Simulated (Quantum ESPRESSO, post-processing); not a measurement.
# Thickness dependence of 2H-WTe2, part 8 of 8

Wanted: polarisability and band edges of 2H-WTe2, layer by layer.

Quantum ESPRESSO 7.5; plane-wave DFT, PBE, GBRV ultrasoft pseudopotentials.

So far. Step 13 (Relaxing cell and ions, 2 layers):  The last row is no step: it is a fresh SCF in the final cell with a new plane-wave basis, +2 meV from the row before. Step 17 (Potential by pp.x, 2 layers): The slope in the vacuum is 0.100 eV/Å for an applied 0.10 V/Å, as it should be.

**18. Band structure, 2 layers: no field**

n2.f0.bands.in

```
&control
  prefix = 'n2.f0.bands'
  outdir = './out'
  pseudo_dir = './pseudo'
  calculation = 'bands'
  tefield = .true.
  dipfield = .true.
/
&system
  ibrav = 0
  nat = 6
  ntyp = 2
  ecutwfc = 40
  ecutrho = 200
  occupations = 'smearing'
  smearing = 'fd'
  degauss = 0.004
  edir = 3
  emaxpos = 0.97
  eopreg = 0.04
  eamp = 0.0
  nbnd = 30
/
&electrons
  conv_thr = 1e-07
  mixing_beta = 0.4
  electron_maxstep = 120
  mixing_mode = 'local-TF'
/
ATOMIC_SPECIES
  Te  127.6000  te_pbe_v1.uspp.F.UPF
  W   183.8400  w_pbe_v1.2.uspp.F.UPF
CELL_PARAMETERS angstrom
  3.52056599500000 0.00000000000000 0.00000000000000
  -1.76028299700000 3.04889958700000 0.00000000000000
  0.00000000000000 0.00000000000000 28.26726368800000
ATOMIC_POSITIONS crystal
  Te  0.333333333300 0.666666666700 0.313151974100
  W   0.000000000000 0.000000000000 0.377809298000
  Te  0.333333333300 0.666666666700 0.442534622600
  Te  0.000000000000 0.000000000000 0.557465377400
  W   0.333333333300 0.666666666700 0.622190702000
  Te  0.000000000000 0.000000000000 0.686848025900
K_POINTS crystal_b
4
  0.0000000000 0.0000000000 0.0000000000 12
  0.5000000000 0.0000000000 0.0000000000 12
  0.3333333333 0.3333333333 0.0000000000 12
  0.0000000000 0.0000000000 0.0000000000 1
```

Launch:

```bash
$ cp -r out/n2.f0.save out/n2.f0.bands.save
$ cp out/n2.f0.xml out/n2.f0.bands.xml
$ OMP_NUM_THREADS=1 mpirun -n 8 pw.x -nk 8 -in n2.f0.bands.in > n2.f0.bands.out
```

The program printed:

```text
[banner, memory and clock lines left out]
Program PWSCF v.7.5 starts

          URL

     Presently no symmetry can be used with electric field

     Atomic positions and unit cell read from directory:
     ./out/n2.f0.bands.save/

     G-vector sticks info

     bravais-lattice index     =            0
     lattice parameter (alat)  =       6.6529  a.u.
     unit-cell volume          =    2047.5569 (a.u.)^3
     number of atoms/cell      =            6
     number of atomic types    =            2
     number of electrons       =        52.00
     number of Kohn-Sham states=           30
     kinetic-energy cutoff     =      40.0000  Ry
     charge density cutoff     =     200.0000  Ry
     Exchange-correlation= SLA  PW   PBE  PBE
                           (   1   4   3   4   0   0   0)

     celldm(1)=   6.652906  celldm(2)=   0.000000  celldm(3)=   0.000000
     celldm(4)=   0.000000  celldm(5)=   0.000000  celldm(6)=   0.000000

     crystal axes: (cart. coord. in units of alat)
               a(1) = (   1.000000   0.000000   0.000000 )
               a(2) = (  -0.500000   0.866025   0.000000 )
               a(3) = (   0.000000   0.000000   8.029182 )

     reciprocal axes: (cart. coord. in units 2 pi/alat)
               b(1) = (  1.000000  0.577350 -0.000000 )
               b(2) = (  0.000000  1.154701  0.000000 )
               b(3) = (  0.000000 -0.000000  0.124546 )

     PseudoPot. # 1 for Te read from file:
     ./pseudo/te_pbe_v1.uspp.F.UPF
     Pseudo is Ultrasoft + core correction, Zval =  6.0
     Generated by new atomic code, or converted to UPF format
     Using radial grid of  891 points,  5 beta functions with:
                l(1) =   0
                l(2) =   0
                l(3) =   1
                l(4) =   1
                l(5) =   2
     Q(r) pseudized with  6 coefficients,  rinner =    1.800   1.800   1.800
                                                       1.800   1.800

     PseudoPot. # 2 for W  read from file:
     ./pseudo/w_pbe_v1.2.uspp.F.UPF
     Pseudo is Ultrasoft + core correction, Zval = 14.0
     Generated by new atomic code, or converted to UPF format
     Using radial grid of  923 points,  8 beta functions with:
                l(1) =   0
                l(2) =   0
                l(3) =   0
                l(4) =   1
                l(5) =   1
                l(6) =   2
                l(7) =   2
                l(8) =   3
     Q(r) pseudized with  6 coefficients,  rinner =    1.350   1.350   1.350
                                                       1.350   1.350   1.350
                                                       1.350

     atomic species   valence    mass     pseudopotential
     Te                6.00   127.60000     Te( 1.00)
     W                14.00   183.84000     W ( 1.00)

     No symmetry found

   Cartesian axes

     site n.     atom                  positions (alat units)
         1        Te     tau(   1) = (   0.0000000   0.5773503   2.5143541  )
         2        W      tau(   2) = (   0.0000000   0.0000000   3.0334995  )
         3        Te     tau(   3) = (   0.0000000   0.5773503   3.5531908  )
         4        Te     tau(   4) = (   0.0000000   0.0000000   4.4759907  )
         5        W      tau(   5) = (   0.0000000   0.5773503   4.9956821  )
         6        Te     tau(   6) = (   0.0000000   0.0000000   5.5148275  )

     number of k points=    37  Fermi-Dirac smearing, width (Ry)=  0.0040
                       cart. coord. in units 2pi/alat
        k(    1) = (   0.0000000   0.0000000   0.0000000), wk =   0.0540541
        k(    2) = (   0.0416667   0.0240563   0.0000000), wk =   0.0540541
        k(    3) = (   0.0833333   0.0481125   0.0000000), wk =   0.0540541
        k(    4) = (   0.1250000   0.0721688   0.0000000), wk =   0.0540541
        k(    5) = (   0.1666667   0.0962250   0.0000000), wk =   0.0540541
        k(    6) = (   0.2083333   0.1202813   0.0000000), wk =   0.0540541
        k(    7) = (   0.2500000   0.1443376   0.0000000), wk =   0.0540541
        k(    8) = (   0.2916667   0.1683938   0.0000000), wk =   0.0540541
        k(    9) = (   0.3333333   0.1924501   0.0000000), wk =   0.0540541
        k(   10) = (   0.3750000   0.2165064   0.0000000), wk =   0.0540541
        k(   11) = (   0.4166667   0.2405626   0.0000000), wk =   0.0540541
        k(   12) = (   0.4583333   0.2646189   0.0000000), wk =   0.0540541
        k(   13) = (   0.5000000   0.2886751   0.0000000), wk =   0.0540541
        k(   14) = (   0.4861111   0.3127314   0.0000000), wk =   0.0540541
        k(   15) = (   0.4722222   0.3367877   0.0000000), wk =   0.0540541
        k(   16) = (   0.4583333   0.3608439   0.0000000), wk =   0.0540541
        k(   17) = (   0.4444444   0.3849002   0.0000000), wk =   0.0540541
        k(   18) = (   0.4305556   0.4089564   0.0000000), wk =   0.0540541
        k(   19) = (   0.4166667   0.4330127   0.0000000), wk =   0.0540541
        k(   20) = (   0.4027778   0.4570690   0.0000000), wk =   0.0540541
        k(   21) = (   0.3888889   0.4811252   0.0000000), wk =   0.0540541
        k(   22) = (   0.3750000   0.5051815   0.0000000), wk =   0.0540541
        k(   23) = (   0.3611111   0.5292377   0.0000000), wk =   0.0540541
        k(   24) = (   0.3472222   0.5532940   0.0000000), wk =   0.0540541
        k(   25) = (   0.3333333   0.5773503   0.0000000), wk =   0.0540541
        k(   26) = (   0.3055556   0.5292377   0.0000000), wk =   0.0540541
        k(   27) = (   0.2777778   0.4811252   0.0000000), wk =   0.0540541
        k(   28) = (   0.2500000   0.4330127   0.0000000), wk =   0.0540541
        k(   29) = (   0.2222222   0.3849002   0.0000000), wk =   0.0540541
        k(   30) = (   0.1944444   0.3367877   0.0000000), wk =   0.0540541
        k(   31) = (   0.1666667   0.2886751   0.0000000), wk =   0.0540541
        k(   32) = (   0.1388889   0.2405626   0.0000000), wk =   0.0540541
        k(   33) = (   0.1111111   0.1924501   0.0000000), wk =   0.0540541
        k(   34) = (   0.0833333   0.1443376   0.0000000), wk =   0.0540541
        k(   35) = (   0.0555556   0.0962250   0.0000000), wk =   0.0540541
        k(   36) = (   0.0277778   0.0481125   0.0000000), wk =   0.0540541
        k(   37) = (   0.0000000   0.0000000   0.0000000), wk =   0.0540541

     Dense  grid:    97471 G-vectors     FFT dimensions: (  30,  30, 243)

     Smooth grid:    70157 G-vectors     FFT dimensions: (  27,  27, 216)

     The potential is recalculated from file :
     ./out/n2.f0.bands.save/charge-density

     negative rho (up, down):  1.341E-01 0.000E+00

     Adding external electric field

     Computed dipole along edir(3) :
[...]
2.2477   2.4329   4.6452   4.6628   4.7798   5.0027

          k = 0.4722 0.3368 0.0000 (  8740 PWs)   bands (ev):

   -71.1799 -71.1795 -35.4407 -35.4403 -35.3813 -35.3808 -35.3625 -35.3621
    -8.1863  -8.0874  -7.8478  -7.7729  -3.3046  -3.1260  -2.1913  -2.1079
    -1.0611  -0.6394   0.2694   0.2993   0.7929   0.9349   1.4786   1.5762
     2.2713   2.4618   4.6427   4.6590   4.7993   5.0215

          k = 0.4583 0.3608 0.0000 (  8740 PWs)   bands (ev):

   -71.1799 -71.1794 -35.4395 -35.4391 -35.3812 -35.3807 -35.3649 -35.3645
    -8.1620  -8.0656  -7.8303  -7.7576  -3.2559  -3.0804  -2.1696  -2.0996
    -1.0437  -0.6316   0.1918   0.1924   0.7948   0.9601   1.2116   1.3275
     2.2963   2.4940   4.6126   4.6673   4.8278   5.0465

          k = 0.4444 0.3849 0.0000 (  8742 PWs)   bands (ev):

   -71.1798 -71.1794 -35.4377 -35.4373 -35.3809 -35.3805 -35.3683 -35.3679
    -8.1292  -8.0362  -7.8068  -7.7371  -3.1884  -3.0176  -2.1408  -2.0897
    -1.0224  -0.6249   0.0667   0.0930   0.7883   0.9086   0.9698   1.0401
     2.3231   2.5269   4.5732   4.6494   4.8747   5.0748

          k = 0.4306 0.4090 0.0000 (  8726 PWs)   bands (ev):

   -71.1798 -71.1793 -35.4355 -35.4351 -35.3806 -35.3801 -35.3723 -35.3719
    -8.0889  -8.0007  -7.7782  -7.7126  -3.1031  -2.9389  -2.1066  -2.0799
    -1.0006  -0.6242  -0.0657  -0.0239   0.5618   0.7053   0.8110   0.9930
     2.3553   2.5623   4.5232   4.5985   4.9314   5.1069

          k = 0.4167 0.4330 0.0000 (  8734 PWs)   bands (ev):

   -71.1797 -71.1793 -35.4330 -35.4326 -35.3802 -35.3798 -35.3770 -35.3766
    -8.0429  -7.9608  -7.7459  -7.6855  -3.0010  -2.8459  -2.0721  -2.0697
    -0.9830  -0.6372  -0.1981  -0.1635   0.2606   0.3849   0.8101   0.9899
     2.3961   2.6030   4.4598   4.5203   4.9152   5.1448

          k = 0.4028 0.4571 0.0000 (  8744 PWs)   bands (ev):

   -71.1796 -71.1792 -35.4301 -35.4297 -35.3822 -35.3818 -35.3800 -35.3795
    -7.9931  -7.9189  -7.7114  -7.6575  -2.8841  -2.7414  -2.0686  -2.0336
    -0.9763  -0.6782  -0.3468  -0.3318   0.0352   0.0928   0.8107   0.9771
     2.4477   2.6512   4.3824   4.4223   4.7732   5.1881

          k = 0.3889 0.4811 0.0000 (  8744 PWs)   bands (ev):

   -71.1796 -71.1792 -35.4268 -35.4264 -35.3876 -35.3871 -35.3797 -35.3792
    -7.9420  -7.8776  -7.6767  -7.6306  -2.7552  -2.6297  -2.0710  -2.0021
    -0.9887  -0.7887  -0.5364  -0.4854  -0.1225  -0.0901   0.8113   0.9554
     2.5097   2.7075   4.2929   4.3132   4.6288   5.2117

          k = 0.3750 0.5052 0.0000 (  8736 PWs)   bands (ev):

   -71.1795 -71.1791 -35.4233 -35.4228 -35.3928 -35.3924 -35.3794 -35.3790
    -7.8928  -7.8404  -7.6439  -7.6071  -2.6196  -2.5176  -2.0803  -1.9795
    -1.0331  -0.9995  -0.6549  -0.6439  -0.2307  -0.1559   0.8125   0.9272
     2.5785   2.7699   4.1975   4.2033   4.5145   5.1566

          k = 0.3611 0.5292 0.0000 (  8732 PWs)   bands (ev):

   -71.1795 -71.1791 -35.4198 -35.4194 -35.3979 -35.3974 -35.3790 -35.3786
    -7.8491  -7.8114  -7.6155  -7.5895  -2.4873  -2.4173  -2.0954  -1.9679
    -1.2226  -1.1239  -0.7685  -0.7063  -0.2664  -0.1945   0.8161   0.8958
     2.6455   2.8321   4.1057   4.1070   4.4345   5.0961

          k = 0.3472 0.5533 0.0000 (  8733 PWs)   bands (ev):

   -71.1795 -71.1790 -35.4168 -35.4164 -35.4019 -35.4015 -35.3789 -35.3784
    -7.8151  -7.7950  -7.5939  -7.5801  -2.3788  -2.3481  -2.1132  -1.9658
    -1.3883  -1.2247  -0.8021  -0.7519  -0.2655  -0.2219   0.8245   0.8652
     2.6970   2.8820   4.0361   4.0377   4.3882   5.0604

          k = 0.3333 0.5774 0.0000 (  8733 PWs)   bands (ev):

   -71.1795 -71.1790 -35.4153 -35.4149 -35.4038 -35.4033 -35.3788 -35.3784
    -7.7958  -7.7954  -7.5816  -7.5811  -2.3297  -2.3293  -2.1231  -1.9670
    -1.4501  -1.2667  -0.7871  -0.7869  -0.2464  -0.2462   0.8401   0.8406
     2.7170   2.9024   4.0102   4.0106   4.3736   5.0494

          k = 0.3056 0.5292 0.0000 (  8725 PWs)   bands (ev):

   -71.1795 -71.1791 -35.4189 -35.4185 -35.3984 -35.3979 -35.3791 -35.3786
    -7.8637  -7.8182  -7.6238  -7.5910  -2.4099  -2.4085  -2.0801  -1.9444
    -1.2492  -1.1248  -0.8429  -0.6845  -0.3003  -0.1873   0.8272   0.9034
     2.6408   2.8167   4.0993   4.1261   4.4230   5.0810

          k = 0.2778 0.4811 0.0000 (  8739 PWs)   bands (ev):

   -71.1797 -71.1792 -35.4224 -35.4219 -35.3896 -35.3892 -35.3801 -35.3796
    -8.0326  -7.9425  -7.7279  -7.6551  -2.4591  -2.4583  -1.9502  -1.8392
    -0.9298  -0.8776  -0.8294  -0.5148  -0.3552  -0.1202   0.8909   1.0137
     2.4894   2.6353   4.2250   4.3869   4.5452   5.0495

          k = 0.2500 0.4330 0.0000 (  8741 PWs)   bands (ev):

   -71.1799 -71.1795 -35.4220 -35.4216 -35.3815 -35.3810 -35.3805 -35.3801
    -8.2928  -8.1661  -7.8919  -7.7759  -2.3620  -2.3600  -1.7188  -1.6221
    -1.0496  -0.7735  -0.4912  -0.2624  -0.2508  -0.0108   1.0443   1.1623
     2.3692   2.4776   4.1524   4.5991   4.6889   4.8984

          k = 0.2222 0.3849 0.0000 (  8741 PWs)   bands (ev):

   -71.1803 -71.1799 -35.4174 -35.4170 -35.3836 -35.3832 -35.3717 -35.3712
    -8.6152  -8.4623  -8.1005  -7.9435  -2.1377  -2.1078  -1.4650  -1.3066
    -1.1684  -0.8372  -0.4317  -0.0613   0.1926   0.2853   1.2662   1.3275
     2.3090   2.3894   3.9500   4.4543   4.7773   4.8507

          k = 0.1944 0.3368 0.0000 (  8743 PWs)   bands (ev):

   -71.1808 -71.1803 -35.4087 -35.4082 -35.3863 -35.3859 -35.3634 -35.3630
    -8.9652  -8.7954  -8.3323  -8.1395  -1.9548  -1.7372  -1.4541  -1.1507
    -0.9012  -0.7675  -0.3204   0.0894   0.6652   0.6805   1.4830   1.5133
     2.2628   2.3332   3.8369   4.2893   4.7416   4.8492

          k = 0.1667 0.2887 0.0000 (  8735 PWs)   bands (ev):

   -71.1813 -71.1809 -35.3965 -35.3961 -35.3894 -35.3889 -35.3561 -35.3557
    -9.3125  -9.1326  -8.5668  -8.3442  -2.1393  -1.4669  -1.2006  -1.1430
    -0.5835  -0.3249  -0.0380   0.2949   1.0574   1.0698   1.6087   1.7412
     2.1738   2.2523   3.9200   4.3325   4.7104   4.8434

          k = 0.1389 0.2406 0.0000 (  8731 PWs)   bands (ev):

   -71.1818 -71.1814 -35.3925 -35.3920 -35.3826 -35.3822 -35.3497 -35.3493
    -9.6346  -9.4490  -8.7873  -8.5409  -2.4457  -1.7256  -0.7280  -0.6718
    -0.3862   0.1230   0.4306   0.6034   1.3274   1.3278   1.6983   1.9068
     2.0794   2.2101   4.1736   4.5400   4.7890   4.8796

          k = 0.1111 0.1925 0.0000 (  8767 PWs)   bands (ev):

   -71.1824 -71.1820 -35.3957 -35.3952 -35.3685 -35.3680 -35.3445 -35.3440
    -9.9153  -9.7268  -8.9813  -8.7163  -2.7417  -2.0077  -0.2469  -0.2124
    -0.1672   0.4809   0.9398   1.0218   1.3682   1.3804   1.7591   1.9780
     2.0706   2.3588   4.5259   4.7963   4.9328   5.1001

          k = 0.0833 0.1443 0.0000 (  8777 PWs)   bands (ev):

   -71.1829 -71.1824 -35.3984 -35.3980 -35.3552 -35.3548 -35.3404 -35.3399
   -10.1434  -9.9537  -9.1399  -8.8610  -2.9927  -2.2521  -0.1227   0.2718
     0.2993   0.7820   1.2641   1.2795   1.3927   1.4390   1.8145   2.0042
     2.1012   2.5918   4.9650   5.1071   5.1528   5.3274

          k = 0.0556 0.0962 0.0000 (  8789 PWs)   bands (ev):

   -71.1833 -71.1828 -35.4006 -35.4001 -35.3445 -35.3440 -35.3374 -35.3370
   -10.3112 -10.1211  -9.2570  -8.9685  -3.1817  -2.4383  -0.0319   0.6753
     0.6929   1.0489   1.1529   1.1642   1.7120   1.7472   1.8776   1.9956
     2.1044   2.7687   5.4602   5.4638   5.4835   5.5432

          k = 0.0278 0.0481 0.0000 (  8797 PWs)   bands (ev):

   -71.1835 -71.1831 -35.4019 -35.4014 -35.3375 -35.3371 -35.3357 -35.3353
   -10.4138 -10.2237  -9.3287  -9.0346  -3.2988  -2.5544   0.0235   0.9477
     0.9593   1.0730   1.0829   1.2536   1.8932   1.9232   1.9426   1.9674
     2.0821   2.8513   5.7276   5.7881   5.8668   5.9093

          k = 0.0000 0.0000 0.0000 (  8819 PWs)   bands (ev):

   -71.1836 -71.1832 -35.4024 -35.4020 -35.3352 -35.3352 -35.3348 -35.3348
   -10.4483 -10.2582  -9.3528  -9.0569  -3.3384  -2.5937   0.0419   1.0448
     1.0448   1.0542   1.0542   1.3355   1.9495   1.9495   1.9787   1.9787
     2.0614   2.8705   5.8530   5.8530   5.9439   5.9439

     XML data file, pseudopotentials, collected wavefunctions

                                        0.00s GPU  (     407 calls)
[key lines of the parts left out:]
Dipole field         -0.0000 Ry au,
```

Wall time 39 s (8 MPI ranks of Arm Neoverse V1, shared host); peak memory 0.92 GiB; 5.2 min of CPU time.

This step gave:

```
dipole along the normal              : -6.25e-5 e·Å
valence top, on the run's zero       : 2.902 eV
conduction bottom, on the run's zero : 3.837 eV
gap by band count                    : 0.9345 eV
```

Band numbers count within the set of bands kept for display. Electronic bands along the path, in eV, zero at the highest filled level of the SCF mesh; v1 is the highest filled band, c1 the lowest empty one:

```
  point     v4     v3     v2     v1    c1    c2    c3    c4
      Γ  -0.92  -0.92  -0.84  -0.03  2.95  2.95  3.04  3.04
halfway  -1.22  -1.17  -1.06  -0.95  1.36  1.68  2.04  2.24
      M  -1.16  -1.09  -0.67  -0.48  1.74  1.77  1.87  2.09
halfway  -2.09  -1.91  -0.51  -0.30  1.56  1.62  2.01  2.24
      K  -2.06  -2.06  -0.19   0.00  1.11  1.11  1.47  2.15
halfway  -1.29  -1.16  -0.73  -0.65  1.02  1.43  1.81  1.94
      Γ  -0.92  -0.92  -0.84  -0.03  2.95  2.95  3.04  3.04
```

Along this path the valence top lies at K and the conduction bottom between K and Γ. The valence levels at K and Γ lie only 0.03 eV apart, so strain, functional or spin-orbit coupling can change their order; in real monolayers of this family spin-orbit coupling lifts K.

**19. Polarisability from the dipole between 0 and 0.1 V/A, 2 layers**

Read from the output:

* polarisability a cell: 10.82 Å³
* sheet polarisability 4πα/A: 12.67 Å

Table of change of the potential energy, second field less first by z:

z (Å), change of the potential energy, second field less first (eV) and a bar from the least value:
```
        0     -0.387 #######
        1     -0.677 
        2     -0.577 ##
        3     -0.477 #####
        4     -0.377 #######
        5     -0.277 #########
        6     -0.179 ###########
        7     -0.091 #############
        8     -0.043 ##############
        9     -0.032 ###############
       10     -0.032 ###############
       11     -0.027 ###############
       12     -0.025 ###############
       13     -0.021 ###############
       14     -0.002 ###############
       15      0.021 ################
       16      0.028 ################
       17      0.029 ################
       18      0.034 ################
       19      0.036 ################
       20      0.043 ################
       21      0.078 #################
       22      0.160 ###################
       23      0.257 #####################
       24      0.356 #######################
       25      0.456 #########################
       26      0.556 ############################
       27      0.656 ##############################
       28     -0.045 ##############
```

**20. The series side by side**

All levels:

```
   level  sheet polarisability (Å)  gap without a field (eV)  vacuum over the valence top of the mesh (eV)  CPU time (s)
 1 layer                     6.328                     1.166                                         4.603         499.3
2 layers                     12.67                    0.9345                                         4.542          2381
```

**21. The arithmetic**

From 1 to 2 layers, over the growth of the distance between the outermost mean planes: (12.672 − 6.328) Å / 6.907 Å = 0.919 = 1 − 1/ε, so ε = 12.3.

**22. Summary of results**

```
4πα/A of 1 layer                         : 6.33 Å
gap along the path, 1 layer              : 1.17 eV
Kohn-Sham ionisation potential, 1 layer  : 4.60 eV
4πα/A of 2 layers                        : 12.67 Å
gap along the path, 2 layers             : 0.93 eV
Kohn-Sham ionisation potential, 2 layers : 4.54 eV
```

**Reading.** The sheet polarisability 4πα/A grows as 6.33 and 12.67 Å for 1 and 2 layers (PBE, GBRV ultrasoft). The last layer adds 6.91 Å between the outermost mean planes and 6.34 Å of 4πα/A; 1 − 1/ε = 0.919 gives ε = 12.3 along the normal for the stacked crystal at this spacing. The gap runs 1.17 and 0.93 eV. Relaxed under PBE-D3(BJ), the lattice constant goes from 3.523 to 3.521 Å. For one layer the induced dipoles at +0.1 and −0.1 V/Å differ in size by 0.4 %. With spin-orbit coupling (other, fully relativistic files) the single layer's gap along the path is 0.85 eV against 1.17 eV. The nearest atoms of neighbouring layers lie 3.83 Å apart. With 1 − 1/ε so near one, ε is touchy: 0.1 Å more spacing would give ε = 10.6. On the path the edges lie as follows: K to K for 1 and K to between K and Γ for 2 (valence top to conduction bottom, by number of layers). One stacking was chosen. The ions are clamped in the field. Semilocal gaps are too small and shrink less with thickness than quasiparticle gaps, which also feel the screening by neighbours.

[Logs are printed without paths, hosts, clocks, repeated set-up lines and the standing remarks that a program may print on its own settings, such as how far it seeks lower states.]

[Hosts, paths, dates, database ids (printed as entryN), source tags and the programs' standing remarks are cut or masked in the printed files.]

[Maps of the electrostatic potential energy from the unnamed code leave out the sawtooth potential of an applied field or a dipole correction, so their vacuum need not be flat; planar profiles and work functions include it.]
